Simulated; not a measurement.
Entries from a set of simulations; values are calculated unless marked as measured.

**Mo2N monolayer: phonons and vibrational spectra**

The cell holds 3 atoms: 1 N and 2 Mo. Its edges and angles: a = 2.760 Å, b = 2.760 Å, c = 28.600 Å, α = 90.0°, β = 90.0°, γ = 120.0°. It derives from Mo2N. Vacuum lies along c.

```
method                                                  : DFT LDA, scalar-relativistic, plane waves, PAW; PAW set soft_1
program                                                 : unnamed code
settings of one run                                     : cutoff 420 eV, 18×18×1 k-mesh, 6×6×1 q-mesh, Methfessel-Paxton occupations, smearing width 0.2 eV, PAW set soft 1
cost                                                    : 4 runs, 19 min in all on 4 threads of Arm Neoverse V2, shared host (the runs of this entry)
notes                                                   : Values taken over the cell’s volume include its vacuum. The program’s warnings: eigensolver not converged, symmetry narrowed by fft grid and vibrations at or below zero. With no gap, or one that is small against the smearing, the frequencies hang on the k mesh and the smearing, most of all near Kohn anomalies. The phonon runs are without spin polarisation, although the cell has an odd electron count. In a sheet or slab the interpolated bending branch near Γ is rough, since the rotational sum rule isn’t imposed. The PAW files were made for PBE and serve the other functionals too. A phonon run warned that its eigensolver left some bands unconverged in a pass. [rest of the remark cut]
space group after relaxation (within 0.01 Å)            : P-3m1
area per atom                                           : 2.2 Å²
electronic character                                    : no gap on this mesh
highest optical mode at the zone centre (no LO-TO term) : 640 cm⁻¹
lowest optical zone-centre mode                         : 134 cm⁻¹
lowest mode on the q mesh (acoustic modes at Γ apart)   : -9.6 cm⁻¹
highest frequency on the path or at a solved wavevector : 640 cm⁻¹
imaginary modes on the 6×6×1 q mesh                     : one or more, weakly
```

No mode is clearly imaginary at the 7 irreducible wavevectors solved, but the lowest, 9.6i cm⁻¹, is too near zero to call. The optical modes at Γ span 134 to 640 cm⁻¹.

[Logs are printed without paths, hosts, clocks, repeated set-up lines and the standing remarks that a program may print on its own settings, such as how far it seeks lower states.]

[Hosts, paths, dates, database ids (printed as entryN), source tags and the programs' standing remarks are cut or masked in the printed files.]
